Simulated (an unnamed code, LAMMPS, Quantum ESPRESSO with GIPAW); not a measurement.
# From local structure to NMR parameters in Si5Ba3Li6O16

The model is a silicate glass of 30 atoms, Si5Ba3Li6O16, relaxed by DFT.

| atom | surroundings | further | mean bond (Å) | bridge angle (°) |
| --- | --- | --- | --- | --- |
| Si1 | Q2 | next 2 Si | 1.643 | 141 |
| Si2 | Q3 | next 3 Si | 1.639 | 138 |
| Si3 | Q1 | next 1 Si | 1.651 | 148 |
| Si4 | Q1 | next 1 Si | 1.649 | 147 |
| Si5 | Q1 | next 1 Si | 1.647 | 160 |

Estimate the calculated NMR parameters of the sites listed (PBEsol; shieldings by GIPAW, field gradients by a separate PAW run).

σ_iso holds no macroscopic shape term. These nuclei have spin ½ and no quadrupolar coupling.

| atom | σ_iso (ppm) | span (ppm) |
| --- | --- | --- |
| Si1 | 397.4 | 113.9 |
| Si2 | 410.5 | 85.9 |
| Si3 | 393.5 | 93.6 |
| Si4 | 392.5 | 72.1 |
| Si5 | 399.1 | 70.3 |

The mean 29Si shift (read from the shieldings) doesn't fall clearly at every step from Q1 to Q3 here (-2.4 and -13.1 ppm per bridge), as the usual order would have it; the classes hold few atoms. The shares of structural units belong to this one small cell, cooled at 20 K/ps, and are not those of a real glass. The cell's shape was held, which leaves principal stresses that differ by up to 6.8 GPa. The cell is left under a pressure of -1.1 GPa by the relaxation at fixed volume, which shifts bonds, angles and the values that follow them. Spin-orbit coupling is missing, which matters for the heavy atoms and their light neighbours. The response used a single k-point, (¼, ¼, ¼). In tests on three oxide cells of about 25 atoms that left errors of 1 to 3.5 ppm on Si and Al, under 1 ppm on B, Li and H and 5 to 12 ppm on O (r.m.s., against a shifted 2×2×2 mesh); other nuclei were not tested. Spans missed by up to 10 ppm on Si and Al and by tens of ppm on O, so none are given for anions.

Wall times in the study that this comes from, which may hold more runs than are used here (PBEsol, Ba3Li6Si5O16, 30 atoms), on shared hosts:

| program | run | k-mesh | cutoff | hardware | wall time |
| --- | --- | --- | --- | --- | --- |
| unnamed code | SCF and fields at the nuclei | 2×2×2 | 420 eV | 2 threads of Intel Xeon at 2.30GHz | 12 s |

Each time is that of one step. Some steps read the files of earlier runs, which need not all be listed here.

[Hosts, paths, dates, database ids (printed as entryN), source tags and the programs' standing remarks are cut or masked in the printed files.]

[Where a shifted k mesh is named, it is that of the shielding runs; field gradients and relaxations by the unnamed code can have run on the unshifted mesh.]

[This study's Quantum ESPRESSO runs used a patched development version (8.0dev).]
